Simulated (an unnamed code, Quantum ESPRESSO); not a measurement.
# 3 layers of CaO(001) between Mo(100) leads: ballistic transmission, part 3 of 4

How well does the junction conduct in the ballistic limit? It is: 3 layers of CaO(001) between Mo(100) leads.

Quantum ESPRESSO 7.5; plane-wave DFT, PBEsol, GBRV ultrasoft pseudopotentials; cross-check by the unnamed code with PAW datasets.

So far. Step 3 (Transmission with pwcond.x): The run is unpolarised; a magnetic state was not tried, may lie lower and would change T. Step 3 (Transmission with pwcond.x): At no point does T exceed the number of channels.

**4. The open system, with ewind = 2.0 and epsproj = 0.001**

Level of this step: transmission by pwcond, lead and junction from one cell; plane-wave DFT, PBEsol, GBRV ultrasoft pseudopotentials (Quantum ESPRESSO).

How much does a setting matter? One run is repeated with a change.

cond.w.in

```
&inputcond
  outdir = './out'
  prefixt = 'scf'
  tran_file = 'cond.w.dat'
  bdl = 2.0000000000
  bds = 13.0379746835
  ikind = 1
  ewind = 2.0
  epsproj = 0.001
  nz1 = 7
  energy0 = 0.4
  denergy = -0.4
/
28
  0.00000000 0.00000000 0.00694444
  0.00000000 0.08333333 0.02777778
  0.00000000 0.16666667 0.02777778
  0.00000000 0.25000000 0.02777778
  0.00000000 0.33333333 0.02777778
  0.00000000 0.41666667 0.02777778
  0.00000000 0.50000000 0.01388889
  0.08333333 0.08333333 0.02777778
  0.08333333 0.16666667 0.05555556
  0.08333333 0.25000000 0.05555556
  0.08333333 0.33333333 0.05555556
  0.08333333 0.41666667 0.05555556
  0.08333333 0.50000000 0.02777778
  0.16666667 0.16666667 0.02777778
  0.16666667 0.25000000 0.05555556
  0.16666667 0.33333333 0.05555556
  0.16666667 0.41666667 0.05555556
  0.16666667 0.50000000 0.02777778
  0.25000000 0.25000000 0.02777778
  0.25000000 0.33333333 0.05555556
  0.25000000 0.41666667 0.05555556
  0.25000000 0.50000000 0.02777778
  0.33333333 0.33333333 0.02777778
  0.33333333 0.41666667 0.05555556
  0.33333333 0.50000000 0.02777778
  0.41666667 0.41666667 0.02777778
  0.41666667 0.50000000 0.02777778
  0.50000000 0.50000000 0.00694444
3
```

Launch:

```sh
OMP_NUM_THREADS=1 mpirun -n 4 pwcond.x -in cond.w.in > cond.w.out
```

What it wrote:

```text
[banner, memory and clock lines left out]
Program PWCOND v.7.5 starts
[citation notice left out]

[...]
./out/scf.save/

[...]
negative rho (up, down):  1.016E-03 0.000E+00
     Reading collected, re-writing distributed wavefunctions

===== INPUT FILE containing all the regions =====

     GEOMETRY:

     lattice parameter (alat)  =       5.9715  a.u.
     the volume                =    2776.3102 (a.u.)^3
     the cross section         =      35.6592 (a.u.)^2
     l of the unit cell        =      13.0380 (alat)
     number of atoms/cell      =           27
     number of atomic types    =            3

     crystal axes: (cart. coord. in units of alat)
               a(1) = (  1.0000  0.0000  0.0000 )
               a(2) = (  0.0000  1.0000  0.0000 )
               a(3) = (  0.0000  0.0000 13.0380 )

   Cartesian axes

     site n.     atom                  positions (alat units)
          1        Mo     tau(  1)=(  0.0000  0.0000 13.0380  )
          2        Mo     tau(  2)=(  0.5000  0.5000  0.5000  )
          3        Mo     tau(  3)=(  0.0000  0.0000  1.0000  )
          4        Mo     tau(  4)=(  0.5000  0.5000  1.5000  )
          5        Mo     tau(  5)=(  0.0000  0.0000  2.0000  )
          6        Mo     tau(  6)=(  0.5000  0.5000  2.5000  )
          7        Mo     tau(  7)=(  0.0000  0.0000  3.0000  )
          8        Mo     tau(  8)=(  0.5000  0.5000  3.5000  )
          9        Mo     tau(  9)=(  0.0000  0.0000  4.0000  )
         10        Mo     tau( 10)=(  0.5000  0.5000  4.5000  )
         11        O      tau( 11)=(  0.5000  0.5000  5.2278  )
         12        Ca     tau( 12)=(  0.0000  0.0000  5.2278  )
         13        O      tau( 13)=(  0.0000  0.0000  6.0190  )
         14        Ca     tau( 14)=(  0.5000  0.5000  6.0190  )
         15        O      tau( 15)=(  0.5000  0.5000  6.8101  )
         16        Ca     tau( 16)=(  0.0000  0.0000  6.8101  )
         17        Mo     tau( 17)=(  0.5000  0.5000  7.5380  )
         18        Mo     tau( 18)=(  0.0000  0.0000  8.0380  )
         19        Mo     tau( 19)=(  0.5000  0.5000  8.5380  )
         20        Mo     tau( 20)=(  0.0000  0.0000  9.0380  )
         21        Mo     tau( 21)=(  0.5000  0.5000  9.5380  )
         22        Mo     tau( 22)=(  0.0000  0.0000 10.0380  )
         23        Mo     tau( 23)=(  0.5000  0.5000 10.5380  )
         24        Mo     tau( 24)=(  0.0000  0.0000 11.0380  )
         25        Mo     tau( 25)=(  0.5000  0.5000 11.5380  )
         26        Mo     tau( 26)=(  0.0000  0.0000 12.0380  )
         27        Mo     tau( 27)=(  0.5000  0.5000 12.5380  )

     nr1s                      =           25
     nr2s                      =           25
     nr3s                      =          320
     nr1sx                     =           25
     nr2sx                     =           25
     nr3sx                     =          320
     nr1                       =           27
     nr2                       =           27
     nr3                       =          360
     nr1x                      =           27
     nr2x                      =           27
     nr3x                      =          360

 _______________________________
  Radii of nonlocal spheres:

     type       ibeta     ang. mom.          radius (alat units)
       Mo         1         0                    0.3744
       Mo         2         0                    0.3744
       Mo         3         1                    0.3744
       Mo         4         1                    0.3744
       Mo         5         2                    0.3744
       Mo         6         2                    0.3744
       O          1         0                    0.2098
       O          2         0                    0.2098
       O          3         1                    0.2098
       O          4         1                    0.2098
       O          5         2                    0.2098
       Ca         1         0                    0.3369
       Ca         2         0                    0.3369
       Ca         3         1                    0.3369
       Ca         4         1                    0.3369
       Ca         5         2                    0.3369
       Ca         6         2                    0.3369
----- General information -----

--- T calc. with identical leads (ikind=1) ---

     nrx                       =           25
     nry                       =           25
     nz1                       =            7

     energy0               =         4.0E-01
     denergy               =        -4.0E-01
     nenergy               =          3
     ecut2d                =         4.0E+01
     ewind                 =         2.0E+00
     epsproj               =         1.0E-03

     number of k_|| points=   28
                       cryst. coord.
        k(    1) = (   0.0000000   0.0000000), wk =   0.0069444
        k(    2) = (   0.0000000   0.0833333), wk =   0.0277778
[...]
k(   28) = (   0.5000000   0.5000000), wk =   0.0069444
----- Information about left/right lead -----

     nocros                   =           18
     noins                    =           54
     norb                     =           90
     norbf                    =          417
     nrz                      =           49

      iorb      type   ibeta   ang. mom.   m       position (alat)
        1        1       1        0        1   taunew(   1)=(  0.0000  0.0000  0.0000)
        2        1       2        0        1   taunew(   2)=(  0.0000  0.0000  0.0000)
[...]
90        1       6        2        5   taunew(  90)=(  0.0000  0.0000  2.0000)
----- Information about scattering region -----

     noins                    =          381
     norb                     =          417
     norbf                    =          417
     nrz                      =          271

      iorb      type   ibeta   ang. mom.   m       position (alat)
        1        1       1        0        1   taunew(   1)=(  0.0000  0.0000 -0.0000)
        2        1       2        0        1   taunew(   2)=(  0.0000  0.0000 -0.0000)
[...]
417        1       6        2        5   taunew( 417)=(  0.0000  0.0000 11.0380)
 ngper, shell number =          113          19
 ngper, n2d =          113          45
---  E-Ef =    0.4000000  k =    0.0000000   0.0000000
---  ie =          1  ik =          1
 Nchannels of the left tip =            4
 Right moving states:
   k1(2pi/a)   k2(2pi/a)   E-Ef (eV)
  -0.1273030   0.0000042   0.4000000
   0.2700673  -0.0000360   0.4000000
   0.2700673  -0.0000360   0.4000000
  -0.4406604   0.0000029   0.4000000
 Left moving states:
   k1(2pi/a)   k2(2pi/a)   E-Ef (eV)
   0.1273030   0.0000042   0.4000000
  -0.2700673  -0.0000360   0.4000000
  -0.2700673  -0.0000360   0.4000000
   0.4406604   0.0000029   0.4000000

 to transmit
 Band j to band i transmissions and reflections:
    j         i     |T_ij|^2    |R_ij|^2

    1 -->     1     0.00000     1.00000
    1 -->     2     0.00000     0.00000
    1 -->     3     0.00000     0.00000
    1 -->     4     0.00000     0.00000
   Total T_j, R_j =    0.00000  1.00000

    2 -->     1     0.00000     0.00000
    2 -->     2     0.00020     0.84147
    2 -->     3     0.00000     0.15833
    2 -->     4     0.00000     0.00000
   Total T_j, R_j =    0.00020  0.99980

    3 -->     1     0.00000     0.00000
    3 -->     2     0.00000     0.15833
    3 -->     3     0.00020     0.84147
    3 -->     4     0.00000     0.00000
   Total T_j, R_j =    0.00020  0.99980

    4 -->     1     0.00000     0.00000
    4 -->     2     0.00000     0.00000
    4 -->     3     0.00000     0.00000
    4 -->     4     0.00045     0.99955
   Total T_j, R_j =    0.00045  0.99955

E-Ef(ev), T(x2 spins) =    0.4000000   0.0017109
---  E-Ef =    0.0000000  k =    0.0000000   0.0000000
---  ie =          2  ik =          1
 Nchannels of the left tip =            4
 Right moving states:
   k1(2pi/a)   k2(2pi/a)   E-Ef (eV)
   0.1770108  -0.0000395   0.0000000
   0.1770108  -0.0000395   0.0000000
  -0.2413448   0.0000041   0.0000000
   0.4815531   0.0000028   0.0000000
 Left moving states:
   k1(2pi/a)   k2(2pi/a)   E-Ef (eV)
  -0.1770108  -0.0000395   0.0000000
  -0.1770108  -0.0000395   0.0000000
   0.2413448   0.0000041   0.0000000
  -0.4815531   0.0000028   0.0000000

 to transmit
 Band j to band i transmissions and reflections:
    j         i     |T_ij|^2    |R_ij|^2

    1 -->     1     0.00018     0.98533
    1 -->     2     0.00000     0.01449
    1 -->     3     0.00000     0.00000
    1 -->     4     0.00000     0.00000
   Total T_j, R_j =    0.00018  0.99982

    2 -->     1     0.00000     0.01449
    2 -->     2     0.00018     0.98533
    2 -->     3     0.00000     0.00000
    2 -->     4     0.00000     0.00000
   Total T_j, R_j =    0.00018  0.99982

    3 -->     1     0.00000     0.00000
    3 -->     2     0.00000     0.00000
    3 -->     3     0.00000     1.00000
    3 -->     4     0.00000     0.00000
   Total T_j, R_j =    0.00000  1.00000

    4 -->     1     0.00000     0.00000
    4 -->     2     0.00000     0.00000
    4 -->     3     0.00000     0.00000
    4 -->     4     0.00009     0.99991
   Total T_j, R_j =    0.00009  0.99991

E-Ef(ev), T(x2 spins) =    0.0000000   0.0008777
---  E-Ef =   -0.4000000  k =    0.0000000   0.0000000
---  ie =          3  ik =          1
 Nchannels of the left tip =            4
 Right moving states:
   k1(2pi/a)   k2(2pi/a)   E-Ef (eV)
   0.0676487  -0.0000450  -0.4000000
   0.0676487  -0.0000450  -0.4000000
  -0.3705751   0.0000040  -0.4000000
   0.4077444   0.0000027  -0.4000000
 Left moving states:
   k1(2pi/a)   k2(2pi/a)   E-Ef (eV)
  -0.0676487  -0.0000450  -0.4000000
  -0.0676487  -0.0000450  -0.4000000
   0.3705751   0.0000040  -0.4000000
  -0.4077444   0.0000027  -0.4000000

 to transmit
 Band j to band i transmissions and reflections:
    j         i     |T_ij|^2    |R_ij|^2

    1 -->     1     0.00015     0.00700
    1 -->     2     0.00000     0.99285
    1 -->     3     0.00000     0.00000
    1 -->     4     0.00000     0.00000
   Total T_j, R_j =    0.00015  0.99985

    2 -->     1     0.00000     0.99285
    2 -->     2     0.00015     0.00700
    2 -->     3     0.00000     0.00000
    2 -->     4     0.00000     0.00000
   Total T_j, R_j =    0.00015  0.99985

    3 -->     1     0.00000     0.00000
    3 -->     2     0.00000     0.00000
    3 -->     3     0.00000     1.00000
    3 -->     4     0.00000     0.00000
   Total T_j, R_j =    0.00000  1.00000

    4 -->     1     0.00000     0.00000
    4 -->     2     0.00000     0.00000
    4 -->     3     0.00000     0.00000
    4 -->     4     0.00002     0.99998
   Total T_j, R_j =    0.00002  0.99998

E-Ef(ev), T(x2 spins) =   -0.4000000   0.0006421
 ngper, shell number =          114          63
 ngper, n2d =          114          45
[... further energies and points left out ...]
---  E-Ef =    0.4000000  k =    0.5000000   0.5000000
---  ie =          1  ik =         28
 Nchannels of the left tip =            2
 Right moving states:
   k1(2pi/a)   k2(2pi/a)   E-Ef (eV)
  -0.3139542  -0.0000428   0.4000000
  -0.3139542  -0.0000428   0.4000000
 Left moving states:
   k1(2pi/a)   k2(2pi/a)   E-Ef (eV)
   0.3139542  -0.0000428   0.4000000
   0.3139542  -0.0000428   0.4000000

 to transmit
 Band j to band i transmissions and reflections:
    j         i     |T_ij|^2    |R_ij|^2

    1 -->     1     0.11970     0.65828
    1 -->     2     0.00000     0.22201
   Total T_j, R_j =    0.11970  0.88030

    2 -->     1     0.00000     0.22201
    2 -->     2     0.11970     0.65828
   Total T_j, R_j =    0.11970  0.88030

E-Ef(ev), T(x2 spins) =    0.4000000   0.4788145
---  E-Ef =    0.0000000  k =    0.5000000   0.5000000
---  ie =          2  ik =         28
 Nchannels of the left tip =            2
 Right moving states:
   k1(2pi/a)   k2(2pi/a)   E-Ef (eV)
  -0.3877627  -0.0000443   0.0000000
  -0.3877627  -0.0000443   0.0000000
 Left moving states:
   k1(2pi/a)   k2(2pi/a)   E-Ef (eV)
   0.3877627  -0.0000443   0.0000000
   0.3877627  -0.0000443   0.0000000

 to transmit
 Band j to band i transmissions and reflections:
    j         i     |T_ij|^2    |R_ij|^2

    1 -->     1     0.05324     0.76458
    1 -->     2     0.00000     0.18218
   Total T_j, R_j =    0.05324  0.94676

    2 -->     1     0.00000     0.18218
    2 -->     2     0.05324     0.76458
   Total T_j, R_j =    0.05324  0.94676

E-Ef(ev), T(x2 spins) =    0.0000000   0.2129545
---  E-Ef =   -0.4000000  k =    0.5000000   0.5000000
---  ie =          3  ik =         28
 Nchannels of the left tip =            2
 Right moving states:
   k1(2pi/a)   k2(2pi/a)   E-Ef (eV)
  -0.4625784  -0.0000461  -0.4000000
  -0.4625784  -0.0000461  -0.4000000
 Left moving states:
   k1(2pi/a)   k2(2pi/a)   E-Ef (eV)
   0.4625784  -0.0000461  -0.4000000
   0.4625784  -0.0000461  -0.4000000

 to transmit
 Band j to band i transmissions and reflections:
    j         i     |T_ij|^2    |R_ij|^2

    1 -->     1     0.02900     0.85733
    1 -->     2     0.00000     0.11367
   Total T_j, R_j =    0.02900  0.97100

    2 -->     1     0.00000     0.11367
    2 -->     2     0.02900     0.85733
   Total T_j, R_j =    0.02900  0.97100

E-Ef(ev), T(x2 spins) =   -0.4000000   0.1159996
   T_tot     0.40000      0.13080E-01
   T_tot     0.00000      0.13621E-01
   T_tot    -0.40000      0.58778E-01

[...]
```

The changed values were drawn from a wide range, not chosen for quality; the comparison shows what they did here together.

Beside the run it was changed from:

```csv
quantity,this run,unchanged run,difference
"transmission at the Fermi level, one spin",0.006810,0.01045,-0.0036
"lead channels at the Fermi level, one spin",1.486,1.486,0
```

Over all energies T moves by up to 0.025, at -0.4 eV.

The physical values in this table move by up to 35 %.

(Continued in part 4 of 4.)

[Logs are printed without paths, hosts, clocks, repeated set-up lines and the standing remarks that a program may print on its own settings, such as how far it seeks lower states.]

[Hosts, paths, dates, database ids (printed as entryN), source tags and the programs' standing remarks are cut or masked in the printed files.]

[Maps of the electrostatic potential energy from the unnamed code leave out the sawtooth potential of an applied field or a dipole correction, so their vacuum need not be flat; planar profiles and work functions include it.]
